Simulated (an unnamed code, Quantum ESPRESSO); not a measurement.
# Pd(111), 5 layers: capacitance across a vacuum gap, part 3 of 6

How does the Fermi level of Pd(111), 5 layers move as charge is added against a counter-electrode?

Quantum ESPRESSO 7.5; plane-wave DFT, PBE, GBRV ultrasoft pseudopotentials; geometry by the unnamed code with PAW datasets.

So far. Step 3 (SCF with pw.x: charge -0.0197 e): Gauss's law asks for a slope of 180.95 q/A = -0.544 eV/Å in the gap; the run gives -0.542. Step 4 (Ground state: charge -0.0098 e): The electrode's potential over the Fermi level goes from 2.366 to 3.816 eV, the far face's from 5.243 to 5.245 eV.

## 5. Ground state

q2.in reads:

```
&control
  prefix = 'q2'
  outdir = './out'
  pseudo_dir = './pseudo'
  calculation = 'scf'
  tprnfor = .true.
/
&system
  ibrav = 0
  nat = 5
  ntyp = 1
  ecutwfc = 40
  ecutrho = 200
  occupations = 'smearing'
  smearing = 'mv'
  degauss = 0.02
  assume_isolated = 'esm'
  esm_bc = 'bc3'
  tot_charge = 0.0
/
&electrons
  conv_thr = 1e-08
  mixing_beta = 0.4
  electron_maxstep = 120
  mixing_mode = 'local-TF'
  startingpot = 'file'
/
ATOMIC_SPECIES
  Pd  106.4200  pd_pbe_v1.4.uspp.F.UPF
CELL_PARAMETERS angstrom
  2.75064537883287 0.00000000000000 0.00000000000000
  1.37532268941643 2.38212877487154 0.00000000000000
  0.00000000000000 0.00000000000000 23.98357018860000
ATOMIC_POSITIONS crystal
  Pd  0.666666666667 0.666666666667 -0.168788670282
  Pd  0.000000000000 0.000000000000 -0.075145708482
  Pd  0.333333333333 0.333333333333 0.018497253318
  Pd  0.666666666667 0.666666666667 0.114365407980
  Pd  0.000000000000 -0.000000000000 0.210483880467
K_POINTS automatic
  12 12 1 0 0 0
```

Command:

```bash
$ cp -r out/q1.save out/q2.save
$ OMP_NUM_THREADS=1 mpirun -n 4 pw.x -nk 4 -in q2.in > q2.out
```

Log:

```text
[banner, memory and clock lines left out]
Program PWSCF v.7.5 starts
[...]
Message from routine setup:
[...]
number of electrons       =        80.00
     number of Kohn-Sham states=           48
     kinetic-energy cutoff     =      40.0000  Ry
     charge density cutoff     =     200.0000  Ry
[...]
number of k points=    19  Marzari-Vanderbilt smearing, width (Ry)=  0.0200
[...]
Dense  grid:    50587 G-vectors     FFT dimensions: (  24,  24, 216)
[...]
The initial density is read from file :
[...]
negative rho (up, down):  4.180E-01 0.000E+00
     Starting wfcs are   60 randomized atomic wfcs
[...]
negative rho (up, down):  4.186E-01 0.000E+00
[...]
estimated scf accuracy    <       8.45890489 Ry
[...]
negative rho (up, down):  4.185E-01 0.000E+00
[...]
estimated scf accuracy    <       2.02713599 Ry
[...]
negative rho (up, down):  4.185E-01 0.000E+00
[...]
estimated scf accuracy    <       0.13909312 Ry
[...]
negative rho (up, down):  4.185E-01 0.000E+00
[...]
estimated scf accuracy    <       0.05478248 Ry
[...]
negative rho (up, down):  4.182E-01 0.000E+00
[...]
estimated scf accuracy    <       0.02061857 Ry
[...]
negative rho (up, down):  4.181E-01 0.000E+00
[...]
estimated scf accuracy    <       0.03337952 Ry
[...]
negative rho (up, down):  4.180E-01 0.000E+00
[...]
estimated scf accuracy    <       0.05810887 Ry
[...]
negative rho (up, down):  4.179E-01 0.000E+00
[...]
estimated scf accuracy    <       0.00106008 Ry
[...]
negative rho (up, down):  4.179E-01 0.000E+00
[...]
estimated scf accuracy    <       0.05919057 Ry
[...]
negative rho (up, down):  4.179E-01 0.000E+00
[...]
estimated scf accuracy    <       0.01383898 Ry
[...]
negative rho (up, down):  4.179E-01 0.000E+00
[...]
estimated scf accuracy    <       0.00030519 Ry
[...]
negative rho (up, down):  4.179E-01 0.000E+00
[...]
estimated scf accuracy    <       0.00104801 Ry
[...]
negative rho (up, down):  4.179E-01 0.000E+00
[...]
estimated scf accuracy    <       0.00146656 Ry
[...]
negative rho (up, down):  4.179E-01 0.000E+00
[...]
estimated scf accuracy    <       0.00034779 Ry
[...]
negative rho (up, down):  4.179E-01 0.000E+00
[...]
estimated scf accuracy    <       0.00039228 Ry
[...]
negative rho (up, down):  4.179E-01 0.000E+00
[...]
estimated scf accuracy    <       0.00014660 Ry
[...]
negative rho (up, down):  4.180E-01 0.000E+00
[...]
estimated scf accuracy    <       0.00011417 Ry
[...]
negative rho (up, down):  4.180E-01 0.000E+00
[...]
estimated scf accuracy    <       0.00000291 Ry
[...]
negative rho (up, down):  4.180E-01 0.000E+00
[...]
estimated scf accuracy    <       0.00000555 Ry
[...]
negative rho (up, down):  4.180E-01 0.000E+00
[...]
estimated scf accuracy    <       0.00000466 Ry
[...]
negative rho (up, down):  4.180E-01 0.000E+00
[...]
estimated scf accuracy    <       0.00001145 Ry
[...]
negative rho (up, down):  4.180E-01 0.000E+00
[...]
estimated scf accuracy    <       0.00000371 Ry
[...]
negative rho (up, down):  4.180E-01 0.000E+00
[...]
estimated scf accuracy    <       0.00000548 Ry
[...]
negative rho (up, down):  4.180E-01 0.000E+00
[...]
estimated scf accuracy    <       0.00000521 Ry
[...]
negative rho (up, down):  4.180E-01 0.000E+00
[...]
estimated scf accuracy    <       0.00000440 Ry
[...]
negative rho (up, down):  4.180E-01 0.000E+00
[...]
estimated scf accuracy    <       0.00000275 Ry
[...]
negative rho (up, down):  4.180E-01 0.000E+00
[...]
estimated scf accuracy    <       0.00000097 Ry
[...]
negative rho (up, down):  4.180E-01 0.000E+00
[...]
estimated scf accuracy    <       0.00000016 Ry
[...]
negative rho (up, down):  4.180E-01 0.000E+00
[...]
estimated scf accuracy    <       0.00000006 Ry
[...]
negative rho (up, down):  4.180E-01 0.000E+00
[...]
estimated scf accuracy    <       0.00000002 Ry
[...]
negative rho (up, down):  4.180E-01 0.000E+00
[...]
the Fermi energy is    -5.2692 ev
!    total energy              =    -993.42815390 Ry
     estimated scf accuracy    <          5.3E-09 Ry
     smearing contrib. (-TS)   =      -0.00008909 Ry
     internal energy E=F+TS    =    -993.42806480 Ry
[...]
one-electron contribution = -125544.18754881 Ry
     hartree contribution      =   62771.24740933 Ry
     xc contribution           =    -156.70390358 Ry
     ewald contribution        =   61936.21597826 Ry
     convergence has been achieved in  31 iterations
     negative rho (up, down):  4.180E-01 0.000E+00
[...]
Total force =     0.017399     Total SCF correction =     0.000813
[...]
```

Read from the output:

```
Fermi energy                                                   : -5.269 eV
vacuum line at the lower end of the cell, over the Fermi level : 5.239 eV
slope of the potential above                                   : -2.62e-5 eV/Å
vacuum line at the upper end of the cell, over the Fermi level : 5.269 eV
```

The run needed 31 iterations to bring the estimated error under 1e-08 Ry.

The electrode's potential over the Fermi level goes from 3.816 to 5.269 eV, the far face's from 5.245 to 5.239 eV.

## 6. Ground state: charge 0.0098 e

q3.in, as its differences from the input of step 5:

```diff
@@ -1,3 +1,3 @@
 &control
-  prefix = 'q2'
+  prefix = 'q3'
   outdir = './out'
@@ -18,3 +18,3 @@
   esm_bc = 'bc3'
-  tot_charge = 0.0
+  tot_charge = 0.0098
 /
```

Command:

```bash
$ cp -r out/q2.save out/q3.save
$ OMP_NUM_THREADS=1 mpirun -n 4 pw.x -nk 4 -in q3.in > q3.out
```

Log:

```text
[banner, memory and clock lines left out]
Program PWSCF v.7.5 starts
[...]
Message from routine setup:
[...]
number of electrons       =        79.99
     number of Kohn-Sham states=           48
     kinetic-energy cutoff     =      40.0000  Ry
     charge density cutoff     =     200.0000  Ry
[...]
number of k points=    19  Marzari-Vanderbilt smearing, width (Ry)=  0.0200
[...]
Dense  grid:    50587 G-vectors     FFT dimensions: (  24,  24, 216)
[...]
The initial density is read from file :
[...]
negative rho (up, down):  4.180E-01 0.000E+00
     Starting wfcs are   60 randomized atomic wfcs
[...]
negative rho (up, down):  4.187E-01 0.000E+00
[...]
estimated scf accuracy    <       8.49205585 Ry
[...]
negative rho (up, down):  4.184E-01 0.000E+00
[...]
estimated scf accuracy    <       2.00038073 Ry
[...]
negative rho (up, down):  4.185E-01 0.000E+00
[...]
estimated scf accuracy    <       0.12896633 Ry
[...]
negative rho (up, down):  4.185E-01 0.000E+00
[...]
estimated scf accuracy    <       0.05026340 Ry
[...]
negative rho (up, down):  4.182E-01 0.000E+00
[...]
estimated scf accuracy    <       0.02152163 Ry
[...]
negative rho (up, down):  4.181E-01 0.000E+00
[...]
estimated scf accuracy    <       0.03968040 Ry
[...]
negative rho (up, down):  4.180E-01 0.000E+00
[...]
estimated scf accuracy    <       0.05081186 Ry
[...]
negative rho (up, down):  4.179E-01 0.000E+00
[...]
estimated scf accuracy    <       0.00273340 Ry
[...]
negative rho (up, down):  4.179E-01 0.000E+00
[...]
estimated scf accuracy    <       0.01705444 Ry
[...]
negative rho (up, down):  4.179E-01 0.000E+00
[...]
estimated scf accuracy    <       0.01775858 Ry
[...]
negative rho (up, down):  4.179E-01 0.000E+00
[...]
estimated scf accuracy    <       0.00026269 Ry
[...]
negative rho (up, down):  4.179E-01 0.000E+00
[...]
estimated scf accuracy    <       0.00255128 Ry
[...]
negative rho (up, down):  4.179E-01 0.000E+00
[...]
estimated scf accuracy    <       0.00118620 Ry
[...]
negative rho (up, down):  4.179E-01 0.000E+00
[...]
estimated scf accuracy    <       0.00013190 Ry
[...]
negative rho (up, down):  4.179E-01 0.000E+00
[...]
estimated scf accuracy    <       0.00045748 Ry
[...]
negative rho (up, down):  4.179E-01 0.000E+00
[...]
estimated scf accuracy    <       0.00011963 Ry
[...]
negative rho (up, down):  4.180E-01 0.000E+00
[...]
estimated scf accuracy    <       0.00041133 Ry
[...]
negative rho (up, down):  4.179E-01 0.000E+00
[...]
estimated scf accuracy    <       0.00000589 Ry
[...]
negative rho (up, down):  4.179E-01 0.000E+00
[...]
estimated scf accuracy    <       0.00002152 Ry
[...]
negative rho (up, down):  4.180E-01 0.000E+00
[...]
estimated scf accuracy    <       0.00002053 Ry
[...]
negative rho (up, down):  4.180E-01 0.000E+00
[...]
estimated scf accuracy    <       0.00000403 Ry
[...]
negative rho (up, down):  4.180E-01 0.000E+00
[...]
estimated scf accuracy    <       0.00000069 Ry
[...]
negative rho (up, down):  4.180E-01 0.000E+00
[...]
estimated scf accuracy    <       0.00000044 Ry
[...]
negative rho (up, down):  4.180E-01 0.000E+00
[...]
estimated scf accuracy    <       0.00000012 Ry
[...]
negative rho (up, down):  4.180E-01 0.000E+00
[...]
estimated scf accuracy    <       0.00000008 Ry
[...]
negative rho (up, down):  4.180E-01 0.000E+00
[...]
estimated scf accuracy    <       0.00000004 Ry
[...]
negative rho (up, down):  4.180E-01 0.000E+00
[...]
the Fermi energy is    -6.7355 ev
!    total energy              =    -993.42382806 Ry
     estimated scf accuracy    <          2.6E-09 Ry
     smearing contrib. (-TS)   =      -0.00008188 Ry
     internal energy E=F+TS    =    -993.42374618 Ry
[...]
one-electron contribution = -125535.56473610 Ry
     hartree contribution      =   62762.62468603 Ry
     xc contribution           =    -156.69967435 Ry
     ewald contribution        =   61936.21597826 Ry
     convergence has been achieved in  27 iterations
     negative rho (up, down):  4.180E-01 0.000E+00
[...]
Total force =     0.017410     Total SCF correction =     0.000459
[...]
```

Read from the output:

| Property | Result |
| --- | --- |
| Fermi energy | -6.736 eV |
| vacuum line at the lower end of the cell, over the Fermi level | 5.238 eV |
| slope of the potential above | 0.2696 eV/Å |
| vacuum line at the upper end of the cell, over the Fermi level | 6.735 eV |

The electrode's potential over the Fermi level goes from 5.269 to 6.735 eV, the far face's from 5.239 to 5.238 eV.

## 7. SCF with pw.x: charge 0.0197 e

q4.in, as its differences from the input of step 6:

```diff
@@ -1,3 +1,3 @@
 &control
-  prefix = 'q3'
+  prefix = 'q4'
   outdir = './out'
@@ -18,3 +18,3 @@
   esm_bc = 'bc3'
-  tot_charge = 0.0098
+  tot_charge = 0.0197
 /
```

Command:

```bash
$ cp -r out/q3.save out/q4.save
$ OMP_NUM_THREADS=1 mpirun -n 4 pw.x -nk 4 -in q4.in > q4.out
```

Log:

```text
[banner, memory and clock lines left out]
Program PWSCF v.7.5 starts
[...]
Message from routine setup:
[...]
number of electrons       =        79.98
     number of Kohn-Sham states=           48
     kinetic-energy cutoff     =      40.0000  Ry
     charge density cutoff     =     200.0000  Ry
[...]
number of k points=    19  Marzari-Vanderbilt smearing, width (Ry)=  0.0200
[...]
Dense  grid:    50587 G-vectors     FFT dimensions: (  24,  24, 216)
[...]
The initial density is read from file :
[...]
negative rho (up, down):  4.180E-01 0.000E+00
     Starting wfcs are   60 randomized atomic wfcs
[...]
negative rho (up, down):  4.187E-01 0.000E+00
[...]
estimated scf accuracy    <       8.57748202 Ry
[...]
negative rho (up, down):  4.184E-01 0.000E+00
[...]
estimated scf accuracy    <       2.01811677 Ry
[...]
negative rho (up, down):  4.185E-01 0.000E+00
[...]
estimated scf accuracy    <       0.13411279 Ry
[...]
negative rho (up, down):  4.187E-01 0.000E+00
[...]
estimated scf accuracy    <       0.05372696 Ry
[...]
negative rho (up, down):  4.184E-01 0.000E+00
[...]
estimated scf accuracy    <       0.01134426 Ry
[...]
negative rho (up, down):  4.182E-01 0.000E+00
[...]
estimated scf accuracy    <       0.03136576 Ry
[...]
negative rho (up, down):  4.180E-01 0.000E+00
[...]
estimated scf accuracy    <       0.02561591 Ry
[...]
negative rho (up, down):  4.179E-01 0.000E+00
[...]
estimated scf accuracy    <       0.00816247 Ry
[...]
negative rho (up, down):  4.179E-01 0.000E+00
[...]
estimated scf accuracy    <       0.00536603 Ry
[...]
negative rho (up, down):  4.179E-01 0.000E+00
[...]
estimated scf accuracy    <       0.00280070 Ry
[...]
negative rho (up, down):  4.179E-01 0.000E+00
[...]
estimated scf accuracy    <       0.01383145 Ry
[...]
negative rho (up, down):  4.179E-01 0.000E+00
[...]
estimated scf accuracy    <       0.00159453 Ry
[...]
negative rho (up, down):  4.178E-01 0.000E+00
[...]
estimated scf accuracy    <       0.00155332 Ry
[...]
negative rho (up, down):  4.179E-01 0.000E+00
[...]
estimated scf accuracy    <       0.00010421 Ry
[...]
negative rho (up, down):  4.178E-01 0.000E+00
[...]
estimated scf accuracy    <       0.00012241 Ry
[...]
negative rho (up, down):  4.179E-01 0.000E+00
[...]
estimated scf accuracy    <       0.00005550 Ry
[...]
negative rho (up, down):  4.180E-01 0.000E+00
[...]
estimated scf accuracy    <       0.00002717 Ry
[...]
negative rho (up, down):  4.180E-01 0.000E+00
[...]
estimated scf accuracy    <       0.00003773 Ry
[...]
negative rho (up, down):  4.180E-01 0.000E+00
[...]
estimated scf accuracy    <       0.00003424 Ry
[...]
negative rho (up, down):  4.180E-01 0.000E+00
[...]
estimated scf accuracy    <       0.00003111 Ry
[...]
negative rho (up, down):  4.180E-01 0.000E+00
[...]
estimated scf accuracy    <       0.00002365 Ry
[...]
negative rho (up, down):  4.180E-01 0.000E+00
[...]
estimated scf accuracy    <       0.00001965 Ry
[...]
negative rho (up, down):  4.182E-01 0.000E+00
[...]
estimated scf accuracy    <       0.00006526 Ry
[...]
negative rho (up, down):  4.181E-01 0.000E+00
[...]
estimated scf accuracy    <       0.00000409 Ry
[...]
negative rho (up, down):  4.180E-01 0.000E+00
[...]
estimated scf accuracy    <       0.00000165 Ry
[...]
negative rho (up, down):  4.180E-01 0.000E+00
[...]
estimated scf accuracy    <       0.00000146 Ry
[...]
negative rho (up, down):  4.180E-01 0.000E+00
[...]
estimated scf accuracy    <       0.00000041 Ry
[...]
negative rho (up, down):  4.180E-01 0.000E+00
[...]
estimated scf accuracy    <       0.00000017 Ry
[...]
negative rho (up, down):  4.180E-01 0.000E+00
[...]
the Fermi energy is    -8.2286 ev
!    total energy              =    -993.41838325 Ry
     estimated scf accuracy    <          7.2E-09 Ry
     smearing contrib. (-TS)   =      -0.00007210 Ry
     internal energy E=F+TS    =    -993.41831115 Ry
[...]
one-electron contribution = -125526.78092874 Ry
     hartree contribution      =   62753.84197066 Ry
     xc contribution           =    -156.69533132 Ry
     ewald contribution        =   61936.21597826 Ry
     convergence has been achieved in  29 iterations
     negative rho (up, down):  4.180E-01 0.000E+00
[...]
Total force =     0.017423     Total SCF correction =     0.000665
[...]
```

This step gave:

```
Fermi energy                                                   : -8.229 eV
vacuum line at the lower end of the cell, over the Fermi level : 5.236 eV
slope of the potential above                                   : 0.5419 eV/Å
vacuum line at the upper end of the cell, over the Fermi level : 8.227 eV
```

The electrode's potential over the Fermi level goes from 6.735 to 8.227 eV, the far face's from 5.238 to 5.236 eV.

(Continued in part 4 of 6.)

[Logs are printed without paths, hosts, clocks, repeated set-up lines and the standing remarks that a program may print on its own settings, such as how far it seeks lower states.]

[Hosts, paths, dates, database ids (printed as entryN), source tags and the programs' standing remarks are cut or masked in the printed files.]

[Maps of the electrostatic potential energy from the unnamed code leave out the sawtooth potential of an applied field or a dipole correction, so their vacuum need not be flat; planar profiles and work functions include it.]
